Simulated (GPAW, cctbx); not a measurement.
## Be3H: deformation density and structure factors from DFT

Question: by how much does bonding change the X-ray structure factors of Be3H, how firmly does DFT give the change, and what does a routine refinement make of it?

The cell comes from substitution in a known structure type and wasn't matched to any measured phase. All numbers below are calculated.

## 1. Find the equilibrium geometry

The density hangs on the geometry, so cell and atoms are relaxed first, with the symmetry held. The cutoff is set higher than for the density because stress converges slowly with plane waves.

Settings: GPAW 26.7.0, PBE, 670 eV, 9×9×2 k-points (along the axes of the calculation cell), Fermi–Dirac width 0.1 eV, BFGS to 0.03 eV/Å.

```text
cell
1.0
     2.403000000    0.000000000    0.000000000
    -1.201500000    2.081059045    0.000000000
     0.000000000    0.000000000   12.158000000
Be H
6 2
Direct
0.666666667 0.333333333 0.250000000
0.333333333 0.666666667 0.750000000
0.666666667 0.333333333 0.914900000
0.333333333 0.666666667 0.414900000
0.666666667 0.333333333 0.585100000
0.333333333 0.666666667 0.085100000
0.000000000 0.000000000 0.500000000
0.000000000 0.000000000 0.000000000
```

```console
$ OMP_NUM_THREADS=1 mpirun -n 4 gpaw python run.py > gpaw.log
```

```text
BFGS:    0      -25.471683        0.827248
BFGS:    1      -25.515437        0.801834
BFGS:    2      -25.952774        0.447692
BFGS:    3      -25.992821        0.479573
...
BFGS:   16      -26.427848        0.129262
BFGS:   17      -26.439404        0.056839
BFGS:   18      -26.441456        0.013837
cell  2.2274 2.2274 13.2747  90.00 90.00 120.00
volume 57.038 A^3, largest force 0.011 eV/A, largest stress 0.31 GPa
```

After 18 steps the volume has changed by -6.2 % and the energy by -0.970 eV; the largest stress left is 0.31 GPa. It took 72 s on 4 cores of Arm Neoverse V1 (shared host), peak memory 0.78 GiB.

Relaxed structure: P6_3/mmc (no. 194), a = 2.2274 Å, b = 2.2274 Å, c = 13.2747 Å, α = 90.00°, β = 90.00°, γ = 120.00°.

```
atom  mult.    x    y       z
 Be1      2  2/3  1/3     1/4
 Be2      4  2/3  1/3  0.8912
  H1      2    0    0     1/2
```

## 2. Density and charge transfer

X-rays see the whole electron density, so the PAW density is rebuilt with its core regions. Subtracting spherical free atoms from the same code cancels the cores and leaves the deformation density Δρ, the part due to bonding.

Settings: PBE, 550 eV, 12×12×2 k-points (along the axes of the calculation cell), Fermi–Dirac width 0.1 eV; primitive cell of 8 atoms.

```console
$ OMP_NUM_THREADS=1 mpirun -n 4 gpaw python run.py > gpaw.log
```

```text
|iter:   1|       0s |  -26.717590 | +0.16 |       |
|iter:   2|       1s |  -26.594316 | -2.50 | -1.10 |
|iter:   3|       1s |  -26.401322 | -2.02 | -1.15 |
...
|iter:   8|       3s |  -26.400935c| -6.55 | -3.17 |
|iter:   9|       4s |  -26.400934c| -7.57c| -3.67 |
|iter:  10|       4s |  -26.400934c| -7.88c| -4.33c|
```

```text
grid (28, 28, 144)  electrons 26.000  moved by bonding 0.548 e
deformation density beyond 0.5 A of the nuclei: max 0.070, min -0.072 e/A^3
atom        x       y       z   Voronoi charge  moment
Be1    0.6667  0.3333  0.2500     -0.016       0.00
Be2    0.3333  0.6667  0.7500     -0.016       0.00
Be3    0.6667  0.3333  0.8912     -0.000       0.00
Be4    0.3333  0.6667  0.3912     -0.000       0.00
Be5    0.6667  0.3333  0.6088     -0.000       0.00
Be6    0.3333  0.6667  0.1088     -0.000       0.00
H 7    0.0000  0.0000  0.5000      0.016       0.00
H 8    0.0000  0.0000  0.0000      0.016       0.00
mean inner potential of superposed free atoms 15.983 V
total magnetic moment 0.000 muB
```

Deformation density in a plane through the shortest contact of the Be atom at the origin, in 0.01 e/Å³ (clipped at ±99); x from -1.6 to 3.5 Å, y from 2.4 down to -2.4 Å:

```text
  1   0  -4  -6  -4  -2   0   3   4   2   1   1   1   0  -1   0
  .   .   .  -4  -2   2   .   .   6   2  -1   3   .   .  -1   0
  .   .   .  -1   2   5   .   .   3  -1  -5  -1   .   .   1   1
 -1   1   1   1   2   3   3   0  -2  -4  -5  -4  -1   1   1   2
  0   1   2   1   1  -1  -3  -4  -4  -3  -2   0   1   2   2   1
  0   1   1   1   4   .  -4  -5  -3   0   .   7   4   2   0   3
 -1   0   0   1   .   .   2  -2   1   .   .   .   4   0  -3   .
 -1   0   0  -1   2   .   1   0   3   5   .   3  -1  -4  -6  -2
  0   1   0   0   0   1   1   2   1   1  -1  -3  -4  -4  -4  -2
  0   0  -1   0   1   2   2   1   0  -2  -5  -5  -4  -2   1   3
 -1   1   2   0   0   1   0   2   .   .  -4  -4   0   .   .   .
 -1   .   .   .  -1   0  -1   1   .   .   0   0   3   .   .   .
 -1   2   .   1   0   0   0  -1   0   1   1   2   3   4   2  -1
```

Atoms in or within 0.15 Å of the plane: Be (1.3, -1.8), Be (0.0, 0.0), Be (-1.3, 1.8), Be (2.6, 1.8), H (3.2, -1.8), H (1.9, 0.0), H (0.7, 1.8) Å. Dots mark points within about 0.45 Å of a nucleus; large values next to them are atomic features.

Hardly any net charge crosses the Voronoi midplanes, which need not mean no transfer: free-atom tails already reach into the neighbours' cells. Along the shortest contact from the Be atom at the map's origin, Be–H at 1.93 Å, Δρ is -0.01 e/Å³ at the midpoint; the highest value on the line, +0.05, lies at the edge of the range, 0.5 Å from H, and is an atomic rather than a bond feature: little piles up between the atoms. At the midpoints of other shortest contacts it is +0.01 (Be–Be, 2.23 Å) and -0.04 (H–H, 2.23 Å) e/Å³. Point values carry grid noise of about 0.01 e/Å³. The run needed 10 iterations, 9 s.

## 3. Structure factors

The Fourier components of Δρ, added to those of the free atoms, give the static X-ray structure factors; the Mott–Bethe relation turns them into the Fourier components V of the potential that fast electrons feel.

```text
static structure factors of the conventional cell: F in electrons, V (Mott-Bethe) in volts
   h  k  l      d  |F| table  |F| free   |F| DFT   change   |V| free  |V| DFT  change %
   0  0  2  6.6374     2.221     2.338     2.489    0.151     1.511    0.977    -35.4
   0  0  4  3.3187     2.686     2.952     3.139    0.187     1.540    1.375    -10.7
   0  0  6  2.2125     7.259     7.539     7.678    0.139     3.004    2.949     -1.8
   1  0  0  1.9290     4.559     4.799     4.631   -0.169     1.555    1.606      3.2
   1  0  1  1.9089     0.815     0.815     0.792   -0.023     0.295    0.302      2.3
   1  0  2  1.8523     1.836     1.599     1.858    0.258     0.767    0.696     -9.3
   1  0  3  1.7683     8.322     8.304     8.188   -0.116     2.743    2.772      1.1
   1  0  4  1.6677     2.080     1.861     1.988    0.127     0.779    0.751     -3.6
   0  0  8  1.6593     8.677     8.437     8.585    0.148     2.776    2.743     -1.2
   1  0  5  1.5606     4.424     4.405     4.392   -0.013     1.234    1.237      0.2
   1  0  6  1.4540     3.973     3.776     3.835    0.059     1.157    1.147     -0.9
   1  0  7  1.3523     2.703     2.688     2.712    0.023     0.618    0.614     -0.6
   0  0 10  1.3275     2.611     2.446     2.532    0.086     0.732    0.720     -1.7
   1  0  8  1.2580     3.243     3.362     3.368    0.005     0.525    0.524     -0.1
```

The largest X-ray change is +0.26 e on 102, 16.1 % of |F|. For electrons V goes as (Z − F)/g², so a change of F counts against Z − F, which is small at low angle and wherever the atoms' terms cancel: |V| of 002 moves by -35.4 % (1.51 to 0.98 V) against +6.5 % in |F|. The last three rows still change by up to 0.09 e; the table stops while the angles are still low. The tabulated Hartree–Fock atoms differ from the free DFT atoms by up to 0.28 e, so the choice of reference atom matters too.

## 4. The functional ladder

The same geometry is run with other functionals, to see whether the bonding signal is larger than the spread between approximations. Free atoms are LDA for LDA and PBE otherwise. Any other changed setting is in the row's label.

| run | ΔF 102 (e) | ΔF 004 (e) | ΔF 100 (e) | q(Be) (e) | moved (e) | time |
| --- | --- | --- | --- | --- | --- | --- |
| PBE | +0.258 | +0.187 | -0.169 | -0.005 | 0.548 | 9 s |
| LDA | +0.258 | +0.203 | -0.153 | -0.009 | 0.560 | 8.6 s |
| RPBE | +0.266 | +0.174 | -0.188 | -0.003 | 0.535 | 9.2 s |

At the base's settings ΔF(102) spans +0.258 to +0.266 e, a spread of 3 % of the PBE value; over the three listed reflections the spread is at most 21 %, so sign and size hold across the functionals. Times are from shared hosts.

## 5. What a spherical-atom refinement makes of it

Routine crystallography fits spherical atoms. To see the bias, intensities are simulated from tabulated atoms plus the DFT change ΔF, so that bonding alone can misfit (3440 reflections of the full sphere, merged to the counts below, to 0.4 Å, 1 % proportional noise plus counting noise, assumed isotropic U as listed, Δρ smeared by the mean U) and refined with cctbx over different ranges.

| range | data | R1 | GooF | U Be1 (true 0.0057) | U Be2 (true 0.0057) | U H1 (true 0.0103) | largest shift (Å) | Δρ max, min (e/Å³) |
| --- | --- | --- | --- | --- | --- | --- | --- | --- |
| all data | 230 | 0.0095 | 3.34 | 0.0059 | 0.0059 | 0.0038 | 0.0000 | 0.10, -0.08 |
| low resolution, d > 0.84 | 36 | 0.0131 | 7.40 | 0.0067 | 0.0067 | 0.0004 | 0.0001 | 0.07, -0.06 |
| high order, d < 0.75 | 186 | 0.0044 | 0.96 | 0.0057 | 0.0057 | 0.0075 | 0.0001 | 0.03, -0.02 |
| occupancies free, d > 0.7 | 55 | 0.0124 | 5.54 | 0.0067 | 0.0063 | 0.0085 | 0.0001 | 0.05, -0.06 |

With all data GooF is 3.34, so the misfit of spherical atoms stands above the noise; the top residual peak lies 0.39 Å from H and 1.66 Å from Be. U of H1 is off by -96 % at low resolution and by -27 % from high-order data, where mostly the cores scatter (GooF 0.96). With Be1 held at 1 and the scale free, the other occupancies refine to Be2 0.989(0.006) and H1 1.099(0.032), on sites that are all full: they absorb part of the misfit, and only ratios to the fixed site mean anything.

## 6. Answer

Bonding moves 0.55 e in the primitive cell of Be3H and changes the structure factors of the conventional cell in the table above by at most 0.26 e (102, 16.1 %). The shortest bond, Be–H, has Δρ = -0.01 e/Å³ at its midpoint. At the base's settings ΔF(102) spans +0.258 to +0.266 e, a spread of 3 % of the PBE value; over the three listed reflections the spread is at most 21 %, so sign and size hold across the functionals. With all data GooF is 3.34, so the misfit of spherical atoms stands above the noise. Limits: static density, frozen cores, no spin–orbit coupling.

[Outputs are excerpts: Python notices, other lines and further rows are left out; steps that failed or that the build refused (PBEsol, TPSS) are not shown.]

[Logs are printed without paths, hosts, clocks, repeated set-up lines and the standing remarks that a program may print on its own settings, such as how far it seeks lower states.]
